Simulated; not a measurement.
**HfS2/HfS2 (1T bilayer): band gap by G0W0 on PBEsol**

Aim: the quasiparticle gap of HfS2/HfS2 (1T bilayer), starting from PBEsol.

Program: an electronic-structure code. Level of theory: PBEsol, then G0W0 on it, plane waves, PAW. Results are calculated unless marked as measured.

## Step 1: Set-up

The cell holds 6 atoms: 2 Hf and 4 S. Cell: a = 3.640 Å, b = 3.640 Å, c = 44.800 Å, α = 90.0°, β = 90.0°, γ = 120.0°. Regions: layer 1 (HfS2), 3 atoms (1 Hf and 2 S); layer 2 (HfS2), 3 atoms (1 Hf and 2 S). Vacuum lies along c.

The start is a generated structure, not a measured one. At the settings of the band run the largest force is still 0.08 eV/Å. Spin-orbit coupling is left out unless a step names it. The Coulomb interaction is cut off across the vacuum.

## Step 2: Relaxing the structure

A relaxation at this level of theory: leftover forces would pass straight into the levels.

This step: DFT, PBEsol-D3(BJ), plane waves, PAW; PAW set soft_1.

Contents of input.yaml:

```yaml
crystal:
  lattice:
    - [3.64, 0.0, 0.0]
    - [-1.82, 3.1523324698, 0.0]
    - [0.0, 0.0, 44.8]
  atoms:
    - { symbol: Hf, position: [0.0, 0.0, 0.4341517857] }
    - { symbol: S, position: [0.3333333333, 0.6666666667, 0.4665178572] }
    - { symbol: S, position: [0.6666666667, 0.3333333333, 0.4017857142] }
    - { symbol: Hf, position: [0.3333333333, 0.6666666667, 0.5658482143] }
    - { symbol: S, position: [0.6666666667, 0.3333333333, 0.5982142858] }
    - { symbol: S, position: [0.0, 0.0, 0.5334821428] }
  periodic: [true, true, false]
kpoints:
  mp_grid: { grid: [6, 6, 1] }
hamiltonian:
  xc: pbesol
  dispersion: d3bj
  pseudopotentials: { kind: paw, paw: { folder: soft_1 }, xc_functional: pbe }
scf:
  occupations: { method: fermi_dirac, width: 0.02 }
relax:
  f_tol: 0.01
  max_steps: 100
  cell: {}
output:
  write_density: true
  write_potential: true
  elf: true
  volumetric_format: npy
```

Run with:

```console
$ dft run input.yaml --threads 8 --pin off --max-ram 17510MiB --backend cpu --events-out ev --progress --plain --runs-dir out
```

Numbers of over 12 decimals in the logs are rounded to 6 here.

Log:

```text
Engine: dft, aarch64-unknown-linux-gnu
Pseudopotentials: kind: paw
Pseudopotential: Hf, paw, valence charge 26, recommended cutoff 420 eV (normal), soft_1/Hf.paw
Pseudopotential: S, paw, valence charge 6, recommended cutoff 420 eV (normal), soft_1/S.paw
Functional definition: PBEsol
  exchange = pbesol_x
  correlation = pbesol_c
Crystal: 6 atoms, lattice volume = 514.057 Å³
Basis set: ecut = 420 eV, 9893 PW (Γ), exchange–correlation on 50×50×600 points (8 copies of the dense FFT grid, shifted against one another)
Bands: 46, of which v1, the nominal top of the filled ones, is band 38 counted from 1 (37 counted from 0)
Symmetry: 12 space group operations
Space group: P-3m1 (ITA 164), of the structure as read, at distance tolerance 8.0e-5 Å
k-points: 7 of 36
Non-local potential: Hf, projectors of the file, l = 0: 3, l = 1: 2, l = 2: 2, l = 3: 3
Non-local potential: S, projectors of the file, l = 0: 2, l = 1: 2, l = 2: 1
PAW form: soft (Blöchl's): semilocal exchange-correlation on the pseudo side does not see the compensation charge
PAW frozen core: Hf, regenerated for the run's functional, and the local potential with it (the file was generated under x = pbe(κ = 0.804, μ = 0.219515), c = pbe(β = 0.066725))
PAW frozen core: S, regenerated for the run's functional, and the local potential with it (the file was generated under x = pbe(κ = 0.804, μ = 0.219515), c = pbe(β = 0.066725))
PAW one-centre angular grid: Hf, 590 points (default); XC on 64 Gauss nodes
PAW one-centre angular grid: S, 110 points (default); XC on 64 Gauss nodes
Initial density: superposition of atomic densities (neutral atoms: chi_scale 0, normalization atom)
Initial wavefunctions: pseudopotential atomic-orbital guess
Functional: x = pbesol(κ = 0.804, μ = 0.123457), c = pbesol(β = 0.046)
SCF iter   1: F=—  HF=-34749.696967 eV  |F-HF|=—  |Δ(HF+E_count)|=         —  Δρ=2.58e-2  dr2=5.41e0  ethr=3.10e-3  ⟨swp⟩=17.0  Hψ=2174  notcnv=0
preconditioner: auto → Resta (q_TF=auto, 1.984 Å⁻¹)  ε∞=2.2  [insulator: Δε(μ)=1.926 eV  Ē_g=11.445 eV  σ=0.020 eV  W_gap=1.00  n_scr=28 (ndim 8)  ℏωp=12.7 eV  f_vac=0.723  D(μ)=0.00/eV (n_scr^D=0)  ε∞_Penn≈2.2  vacuum switching on, ρ_ref=9.5e-3 e/Å³]
SCF iter   2: F=—  HF=-34748.154859 eV  |F-HF|=—  |Δ(HF+E_count)|=    1.54e0  Δρ=1.02e-2  dr2=6.22e-1  ethr=3.10e-3  ⟨swp⟩=4.4  Hψ=806  notcnv=0  defer=16
SCF iter   3: F=—  HF=-34748.036958 eV  |F-HF|=—  |Δ(HF+E_count)|=   1.18e-1  Δρ=5.09e-3  dr2=1.33e-1  ethr=8.18e-4  ⟨swp⟩=3.9  Hψ=729  notcnv=0  defer=16
SCF iter   4: F=—  HF=-34748.019349 eV  |F-HF|=—  |Δ(HF+E_count)|=   1.76e-2  Δρ=2.17e-3  dr2=1.42e-2  ethr=1.75e-4  ⟨swp⟩=4.0  Hψ=763  notcnv=0  defer=16
SCF iter   5: F=—  HF=-34748.021364 eV  |F-HF|=—  |Δ(HF+E_count)|=   2.02e-3  Δρ=4.16e-4  dr2=4.27e-3  ethr=1.87e-5  ⟨swp⟩=3.0  Hψ=689  notcnv=0  defer=16
SCF iter   6: F=—  HF=-34748.020678 eV  |F-HF|=—  |Δ(HF+E_count)|=   6.86e-4  Δρ=2.07e-4  dr2=1.09e-3  ethr=5.61e-6  ⟨swp⟩=3.1  Hψ=666  notcnv=0  defer=16
SCF iter   7: F=—  HF=-34748.020587 eV  |F-HF|=—  |Δ(HF+E_count)|=   9.08e-5  Δρ=1.15e-4  dr2=5.84e-5  ethr=1.43e-6  ⟨swp⟩=3.4  Hψ=596  notcnv=0  defer=16
SCF iter   8: F=—  HF=-34748.020567 eV  |F-HF|=—  |Δ(HF+E_count)|=   2.08e-5  Δρ=3.00e-5  dr2=5.23e-6  ethr=7.69e-8  ⟨swp⟩=3.3  Hψ=722  notcnv=0  defer=16
SCF iter   9: F=—  HF=-34748.020571 eV  |F-HF|=—  |Δ(HF+E_count)|=   4.10e-6  Δρ=1.13e-5  dr2=5.50e-7  ethr=6.88e-9  ⟨swp⟩=2.3  Hψ=576  notcnv=0  defer=16
SCF iter  10: F=—  HF=-34748.020572 eV  |F-HF|=—  |Δ(HF+E_count)|=   7.46e-7  Δρ=8.28e-6  dr2=2.46e-7  ethr=1.32e-10  ⟨swp⟩=16.3  Hψ=3631  notcnv=0
SCF iter  11: F=-34748.020572 eV  HF=-34748.020572 eV  |F-HF|=2.84e-9  |Δ(HF+E_count)|=   4.26e-8  Δρ=7.24e-7  dr2=1.83e-9  ethr=1.32e-10  ⟨swp⟩=12.0  Hψ=3232  notcnv=0
SCF 1 converged in 11 iterations: F = -34748.020572 eV  dr2 = 1.83e-9
  greatest PAW one-centre occupation: 0.998 electrons in one spin orbital (limit 2), on the Hf atom at site 3 (counted from 0), in its partial waves of l = 0
relax step   1: F+E_penalty+E_count = -34748.02057152 eV  Δ(F+E_penalty+E_count) = +0.000e0 eV  max|allowed force component| = 3.438e-1 eV/Å  Δτ_max = 0.0000 Å  P = -5.340 N/m  Ω = 514.057 Å³  fix = [c, alpha, beta]  reactions: c -0.000 N/m  (11 SCF iters, dr2 threshold 1.00e-7 eV, accepted)
[...]
relax step   2: F+E_penalty+E_count = -34748.07613460 eV  Δ(F+E_penalty+E_count) = -5.556e-2 eV  max|allowed force component| = 1.808e-1 eV/Å  Δτ_max = 0.1940 Å  P = +1.991 N/m  Ω = 489.672 Å³  energy of the carried Pulay correction = +1.494e-3 eV  fix = [c, alpha, beta]  reactions: c +0.000 N/m  (9 SCF iters, dr2 threshold 6.00e-7 eV, accepted)
[...]
relax step   3: F+E_penalty+E_count = -34748.09931925 eV  Δ(F+E_penalty+E_count) = -2.318e-2 eV  max|allowed force component| = 9.619e-2 eV/Å  Δτ_max = 0.1676 Å  P = +0.318 N/m  Ω = 493.937 Å³  energy of the carried Pulay correction = +1.228e-3 eV  fix = [c, alpha, beta]  reactions: c +0.000 N/m  (8 SCF iters, dr2 threshold 6.00e-7 eV, accepted)
[...]
relax step   4: F+E_penalty+E_count = -34748.10287612 eV  Δ(F+E_penalty+E_count) = -3.557e-3 eV  max|allowed force component| = 3.414e-2 eV/Å  Δτ_max = 0.0462 Å  P = -0.406 N/m  Ω = 495.623 Å³  energy of the carried Pulay correction = +1.123e-3 eV  fix = [c, alpha, beta]  reactions: c -0.000 N/m  (7 SCF iters, dr2 threshold 5.78e-7 eV, accepted)
[...]
relax step   5: F+E_penalty+E_count = -34748.10348614 eV  Δ(F+E_penalty+E_count) = -6.100e-4 eV  max|allowed force component| = 3.112e-3 eV/Å  Δτ_max = 0.0100 Å  P = -0.019 N/m  Ω = 494.581 Å³  energy of the carried Pulay correction = +1.188e-3 eV  fix = [c, alpha, beta]  reactions: c -0.000 N/m  (7 SCF iters, dr2 threshold 1.17e-7 eV, accepted)
[...]
relax step   6: F+E_penalty+E_count = -34748.10233561 eV  Δ(F+E_penalty+E_count) = +1.151e-3 eV  max|allowed force component| = 3.576e-3 eV/Å  Δτ_max = 0.0000 Å  P = -0.023 N/m  Ω = 494.581 Å³  fix = [c, alpha, beta]  reactions: c -0.000 N/m  stress off target by 2.29e-2 N/m on what of the cell is left free  SCF on the basis re-selected at this cell (its energy is not comparable with the rows above)  (8 SCF iters)
basis re-selected at this cell: Δ(F+E_penalty+E_count) = +1.151e-3 eV, ΔP = -0.004 N/m vs the last step (what re-selecting the basis moved, of the pressure what is left beyond the Pulay correction that the steps carried, after the strain that the cell walked since its last selection, with what the two solves' SCF thresholds leave and, on support functions, any second-order correction that the steps lacked; it is no measure of the basis error at this ecutwfc). The dense FFT grid was sized anew with the basis: this SCF ran on 24×24×300 points, the steps before it on 25×25×300, so part of this shift can come from that change (see relax.cell in the input reference). [rest of the remark cut]
WARN: The output density's exchange-correlation potential varies sharply where the density is thin. Do not read a vacuum level from v_tot or v_xc, or from such a field of the output density. On a cell that repeats whose density bears no net charge and no dipole along the vacuum's axis use v_es (v_loc + v_h of the components); under efield.dipole_correction with no amplitude use v_es + v_field, which holds any externa [...]
SCF converged after 8 iterations
Free energy (F): -34748.102336 eV
Harris-Foulkes:  -34748.102336 eV  (|F-HF|=1.89e-10)
Internal energy: -34748.102336 eV  (E = F + TS)
E sigma→0 (E₀):  -34748.102336 eV
Fermi energy:    -5.807008 eV
--- Per-component energies (eV) ---
  E_band       = -1573.285210
  E_kinetic    = 1236.299455
  E_local      = -383419.269133  (includes V_loc(G=0)·N_el)
  E_nonlocal   = 274.886553
  E_hartree    = 190669.677890
  E_xc         = -881.104673
  E_vxc        = -839.305590  (∫ρ·V_xc dr)
  E_paw        = -17523.445162  (= ΣΔE_a)
  E_vpaw       = -165.252143  (= ΣTr[D̂ρ^β])
  E_aug_tail   = 0.000174  (compensation charges beyond the density's cutoff)
  E_ewald      = 174893.621918
  E_disp       = -1.519266  (pairwise vdW)
  E_core_change = 2.749910  (= ΣΔE_core)
  E_smearing   = -0.000000  (= −TS)
  E_closure    = -0.000000  (closes the sum)
  Σ components = -34748.102336   (vs F -34748.102336, Δ=0.00e0)
--- Forces (eV/Å), atoms counted from 1 ---
  atom   1  Hf    -0.00000000     0.00000000     0.00145330
  atom   2  S     -0.00000000     0.00000000     0.00357573
  atom   3  S      0.00000000    -0.00000000    -0.00101757
  atom   4  Hf     0.00000000    -0.00000000    -0.00145330
  atom   5  S     -0.00000000     0.00000000     0.00101757
  atom   6  S      0.00000000    -0.00000000    -0.00357573
  max |Σ_I F_I| component: 3.08e-33 eV/Å
--- 2D stress c σ (N/m, compression-positive) ---
       -0.022926      -0.000000       0.000000
       -0.000000      -0.022926      -0.000000
        0.000000      -0.000000      -0.000000
  P = ½ c Tr σ = -0.0229 N/m
--- Band table (eV; the first three rows and the last of 7) ---
  k-point 0: bands = [... 34 lower, -6.3060, -6.3060, -6.2007, -6.2007, -4.3119, -4.3119, -4.2879, -4.2879, ... 4 higher]
  k-point 1: bands = [... 34 lower, -7.0606, -6.9539, -6.8288, -6.5077, -4.5382, -4.3805, -3.5021, -3.4287, ... 4 higher]
  k-point 2: bands = [... 34 lower, -7.4200, -7.3442, -7.2706, -7.1895, -5.1870, -4.8556, -2.5376, -2.4621, ... 4 higher]
  k-point 6: bands = [... 34 lower, -8.2954, -8.2633, -7.8632, -7.8632, -3.4939, -3.4939, -2.8262, -2.6648, ... 4 higher]
--- Relaxed structure (5 steps of the walk, 5 accepted, 1 SCFs on fresh bases) ---
  F+E_penalty+E_count = -34748.10233561 eV   max|allowed force component| = 3.576e-3 eV/Å   (the final SCF, on the basis selected at the relaxed cell)
  cell:  # Å, volume = 494.5814 Å³
    - [3.570381, 0.0, 0]
    - [-1.785190, 3.092041, 0]
    - [0, 0, 44.8]
  atoms:
    - { symbol: Hf, position: [4.566628459772647e-19, 9.133256919545368e-19, 0.435888] }
    - { symbol: S, position: [0.333333, 0.666667, 0.468252] }
    - { symbol: S, position: [0.666667, 0.333333, 0.403466] }
    - { symbol: Hf, position: [0.333333, 0.666667, 0.564112] }
    - { symbol: S, position: [0.666667, 0.333333, 0.596534] }
    - { symbol: S, position: [-4.559799202479474e-19, -9.11959840495905e-19, 0.531748] }
```

Run time: 14 s. Hardware: 8 threads of Arm Neoverse V1, shared host; peak memory 1.1 GiB; 1.7 min of CPU time.

The steps of the relaxation:

| step | energy less that of the first step (eV) | largest force component (eV/Å) | volume (Å³) |
| --- | --- | --- | --- |
| 1 | 0.0000 | 0.3438 | 514.06 |
| 2 | -0.0556 | 0.1808 | 489.67 |
| 3 | -0.0787 | 0.0962 | 493.94 |
| 4 | -0.0823 | 0.0341 | 495.62 |
| 5 | -0.0829 | 0.0031 | 494.58 |
| 6* | -0.0818 | 0.0036 | 494.58 |

Relaxation steps marked * repeat the geometry before them on a plane-wave basis chosen anew for their cell, so energy and pressure can jump there.

The run keeps the 12 symmetry operations that it works with, so distortions that break them were not tested.

| cell as run | before | after | change |
| --- | --- | --- | --- |
| a (Å) | 3.640 | 3.570 | -1.9 % |
| b (Å) | 3.640 | 3.570 | -1.9 % |

The atoms that moved most (Å, along periodic axes as changes of fractional coordinates times the final cell, across vacuum about the mean position):

| atom | dx | dy | dz | length |
| --- | --- | --- | --- | --- |
| Hf4 | 0.000 | 0.000 | -0.078 | 0.078 |
| Hf1 | 0.000 | 0.000 | 0.078 | 0.078 |
| S2 | 0.000 | 0.000 | 0.078 | 0.078 |
| S6 | 0.000 | 0.000 | -0.078 | 0.078 |
| S3 | 0.000 | 0.000 | 0.075 | 0.075 |
| S5 | 0.000 | 0.000 | -0.075 | 0.075 |

The relaxed structure:

```xyz
6
Lattice="3.5704 0.0000 0.0000 -1.7852 3.0920 0.0000 0.0000 0.0000 44.8000" Properties=species:S:1:pos:R:3
Hf    0.0000    0.0000   19.5278
S     0.0000    2.0614   20.9777
S     1.7852    1.0307   18.0753
Hf    0.0000    2.0614   25.2722
S     1.7852    1.0307   26.7247
S     0.0000    0.0000   23.8223
```

## Step 3: Bands along the symmetry lines

Levels along a band path, at the cheap level, show where the edges lie and whether the meshes to come will hold them.

This step: DFT, PBEsol, plane waves, PAW; PAW set soft_1.

The cell differs from the one that the last finished run ended in (c 44.800 → 40.500 Å).

Contents of input.yaml:

```yaml
crystal:
  lattice:
    - [3.5703808784, 0.0, 0.0]
    - [-1.7851904392, 3.0920405419, 0.0]
    - [0.0, 0.0, 40.5]
  atoms:
    - { symbol: Hf, position: [0.0, 0.0, 0.4290814333] }
    - { symbol: S, position: [0.3333333333, 0.6666666667, 0.4648810298] }
    - { symbol: S, position: [0.6666666667, 0.3333333333, 0.393216192] }
    - { symbol: Hf, position: [0.3333333333, 0.6666666667, 0.5709185667] }
    - { symbol: S, position: [0.6666666667, 0.3333333333, 0.606783808] }
    - { symbol: S, position: [0.0, 0.0, 0.5351189702] }
  periodic: [true, true, false]
kpoints:
  mp_grid: { grid: [6, 6, 1] }
  band_path:
    path:
      - [0, 0, 0]
      - [0.5, 0, 0]
      - [0.3333333333333, 0.3333333333333, 0]
      - [0, 0, 0]
    npoints: 10
hamiltonian:
  xc: pbesol
  pseudopotentials: { kind: paw, paw: { folder: soft_1 }, xc_functional: pbe }
scf:
  occupations: { method: fermi_dirac, width: 0.02 }
  n_extra_bands: 6
output:
  eigenvalues: true
  forces: true
  stress: true
  write_density: true
  write_potential: true
  elf: true
  volumetric_format: npy
```

Log:

```text
[...]
Crystal: 6 atoms, lattice volume = 447.110 Å³
Basis set: ecut = 420 eV, 8637 PW (Γ), exchange–correlation on 48×48×576 points (8 copies of the dense FFT grid, shifted against one another)
Bands: 44, of which v1, the nominal top of the filled ones, is band 38 counted from 1 (37 counted from 0)
Symmetry: 12 space group operations
[...]
k-points: 7 of 36
[...]
SCF iter   1: F=—  HF=-34748.150851 eV  |F-HF|=—  |Δ(HF+E_count)|=         —  Δρ=2.71e-2  dr2=4.90e0  ethr=3.10e-3  ⟨swp⟩=14.3  Hψ=2068  notcnv=0
[...]
SCF iter  10: F=-34746.583095 eV  HF=-34746.583095 eV  |F-HF|=8.50e-9  |Δ(HF+E_count)|=   9.80e-8  Δρ=2.14e-6  dr2=2.65e-8  ethr=1.32e-10  ⟨swp⟩=29.3  Hψ=4091  notcnv=0
SCF 1 converged in 10 iterations: F = -34746.583095 eV  dr2 = 2.65e-8
[...]
NSCF: frozen V_eff on 31 k-points
[...]
SCF converged after 10 iterations
Free energy (F): -34746.583095 eV
[...]
Internal energy: -34746.583095 eV  (E = F + TS)
E sigma→0 (E₀):  -34746.583095 eV
Fermi energy:    -5.807374 eV
[...]
--- Forces (eV/Å), atoms counted from 1 ---
  atom   1  Hf     0.00000000     0.00000000    -0.07655516
  atom   2  S      0.00000000     0.00000000    -0.02835292
  atom   3  S      0.00000000    -0.00000000    -0.05797726
  atom   4  Hf    -0.00000000    -0.00000000     0.07655516
  atom   5  S      0.00000000     0.00000000     0.05797726
  atom   6  S      0.00000000    -0.00000000     0.02835292
  max |Σ_I F_I| component: 1.45e-18 eV/Å
--- 2D stress c σ (N/m, compression-positive) ---
        2.231118       0.000000       0.000000
        0.000000       2.231118       0.000000
        0.000000       0.000000       0.000000
  P = ½ c Tr σ = 2.2311 N/m
--- Band table (eV; the first three rows and the last of 7) ---
  k-point 0: bands = [... 34 lower, -6.3063, -6.3063, -6.2011, -6.2011, -4.3123, -4.3123, -4.2882, -4.2882, ... 2 higher]
  k-point 1: bands = [... 34 lower, -7.0609, -6.9543, -6.8292, -6.5080, -4.5386, -4.3809, -3.5024, -3.4290, ... 2 higher]
  k-point 2: bands = [... 34 lower, -7.4203, -7.3445, -7.2710, -7.1899, -5.1873, -4.8560, -2.5379, -2.4625, ... 2 higher]
  k-point 6: bands = [... 34 lower, -8.2958, -8.2636, -7.8636, -7.8636, -3.4943, -3.4943, -2.8266, -2.6652, ... 2 higher]
```

Wall time 4.9 s (8 threads); peak memory 1.2 GiB; 35 s of CPU time.

Numbers from this step:

| Quantity | Value |
| --- | --- |
| filled bands | 38 |
| gap | 0.7954 eV |
| valence top at | Γ |
| conduction bottom at | M |
| least direct gap | 1.845 eV |
| cell height | 40.5 Å |
| thickness between outer atoms | 8.649 Å |
| ionisation potential (top face) | 6.201 eV |
| electron affinity (top face) | 5.406 eV |

The gap is indirect, with the least direct gap 1.05 eV higher.

Electronic bands along the path, in eV, zero at the top of the highest nominally filled band:

| point | band 35 | band 36 | band 37 | band 38 | band 39 | band 40 | band 41 | band 42 |
| --- | --- | --- | --- | --- | --- | --- | --- | --- |
| Γ | -0.11 | -0.11 | 0.00 | 0.00 | 1.89 | 1.89 | 1.91 | 1.91 |
| halfway | -1.08 | -0.94 | -0.77 | -0.60 | 1.31 | 1.57 | 3.23 | 3.31 |
| M | -1.58 | -1.34 | -1.23 | -1.05 | 0.80 | 1.15 | 4.16 | 4.17 |
| halfway | -2.04 | -1.93 | -1.77 | -1.32 | 1.72 | 2.06 | 3.82 | 3.87 |
| K | -2.09 | -2.06 | -1.66 | -1.66 | 2.71 | 2.71 | 3.37 | 3.54 |
| halfway | -1.85 | -1.66 | -0.74 | -0.68 | 2.15 | 2.23 | 2.40 | 2.69 |
| Γ | -0.11 | -0.11 | 0.00 | 0.00 | 1.89 | 1.89 | 1.91 | 1.91 |

Valence density in the ca plane at fractional y = 0.000, with atoms of Hf and S within 0.2 Å of it. It is the smooth field of the valence electrons, not physical close to the nuclei.

Values in e/Å³, 5 rows by 16 columns, each cell a mean:
```
 0  0  0  0  0  0  0  0  9  6  0  0  1  1  0  0
 0  0  0  0  0  0  0  0  0  0  0  0  0  0  0  0
 0  0  0  0  0  0  0  0  0  0  0  0  0  0  0  0
 0  0  0  0  0  0  0  0  1  1  0  0  0  1  0  0
 0  0  0  0  0  0  0  0 16 10  0  0  1  1  0  0
```
Columns run along c (16.0 Å, from fractional 0.21 to 0.61 of the cell), rows up along a (3.6 Å). Atoms in or near the plane, at fractional coordinates: Hf at (0.43, 0.00), S at (0.54, 0.00).

ELF in the ca plane at fractional y = 0.000, with atoms of Hf and S within 0.2 Å of it. It is the smooth field of the valence electrons, not physical close to the nuclei.

Values, 5 rows by 16 columns, each cell a mean:
```
0.00 0.00 0.00 0.00 0.00 0.01 0.08 0.17 0.63 0.53 0.16 0.15 0.79 0.58 0.48 0.14
0.00 0.00 0.00 0.00 0.00 0.06 0.43 0.64 0.26 0.31 0.65 0.20 0.45 0.60 0.17 0.40
0.00 0.00 0.00 0.00 0.00 0.12 0.61 0.78 0.40 0.49 0.78 0.32 0.10 0.19 0.13 0.49
0.00 0.00 0.00 0.00 0.00 0.04 0.32 0.51 0.29 0.30 0.52 0.15 0.62 0.73 0.24 0.33
0.00 0.00 0.00 0.00 0.00 0.00 0.05 0.11 0.71 0.61 0.09 0.18 0.77 0.41 0.54 0.10
```
Columns run along c (16.0 Å, from fractional 0.21 to 0.61 of the cell), rows up along a (3.6 Å). Atoms in or near the plane, at fractional coordinates: Hf at (0.43, 0.00), S at (0.54, 0.00).

(Continued in part 2 of 2.)

[Paths, hosts, dates, memory and timing lines, banners, echoed tables and standing remarks are left out of the program output.]

[Logs are printed without paths, hosts, clocks, repeated set-up lines and the standing remarks that a program may print on its own settings, such as how far it seeks lower states.]

[Runs of the session that timed out or met a known fault of the program may be left out.]

[Cells called generated may have been cut or substituted from an entry of the Crystallography Open Database or the Materials Project.]

[Hosts, paths, dates, database ids (printed as entryN), source tags and the programs' standing remarks are cut or masked in the printed files.]
